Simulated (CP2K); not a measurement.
Consider acetic acid at its PBE geometry (Å).

```xyz
8

C    -0.9587   -0.1457    0.0144
C     0.4635    0.2992   -0.1911
O     1.3443   -0.4717    0.5304
O     0.8386    1.2192   -0.8974
H    -1.6299    0.4989   -0.5585
H    -1.0759   -1.1897   -0.3054
H    -1.2128   -0.1034    1.0816
H     2.2308   -0.1069    0.3260
```

Method: CP2K XAS_TDP, all-electron GAPW, PBEh(45%), aug-cc-pVDZ, TDA, GW2X-corrected core level, no relativity.

Q: Predict the bright core excitations at the C K edge.

Leading lines: C1 291.71 eV and C2 290.45 eV. The leading line of an atom is its first one with 35 % of the strongest within 2.5 eV of its lowest line over the strength cut. Core ionisation energies at this level: C1 293.02 and C2 296.96 eV.

The first six lines of each atom with a strength over 0.0015:

```
                    atom  energy (eV)  states  strength, one atom  above the computed threshold
C1 (bonded to C and 3 H)       290.77       1              0.0036                              
                               291.71       1              0.0244                              
                               291.83       1              0.0203                              
                               292.00       1              0.0056                              
                               292.47       1              0.0043                              
                               293.15       1              0.0099                           yes
C2 (bonded to C and 2 O)       290.45       1              0.0765                              
                               294.90       1              0.0018                              
                               296.49       1              0.0021                              
                               296.65       1              0.0078                              
                               297.08       1              0.0232                           yes
                               297.44       1              0.0029                           yes
```

Lines are vertical, at one geometry, with no vibrational structure. GW2X ionisation energies and lines can be off by 1 to 2 eV either way, and a good line position may hide errors that cancel. These values hold no scalar relativity, about 0.1 eV for C 1s. Rydberg lines, and the discretised continuum above threshold, depend on the basis and the box.

Measured cost: 14 s on 2 threads of Arm Neoverse V2, shared host (CP2K, core-level spectrum, PBEh(45%), all-electron, C2H4O2, 8 atoms, basis aug-cc-pVDZ).

[Banner, clock and machine lines of the logs are left out without a mark of their own.]

[Logs are printed without paths, hosts, clocks, repeated set-up lines and the standing remarks that a program may print on its own settings, such as how far it seeks lower states.]

[Hosts, paths, dates, database ids (printed as entryN), source tags and the programs' standing remarks are cut or masked in the printed files.]
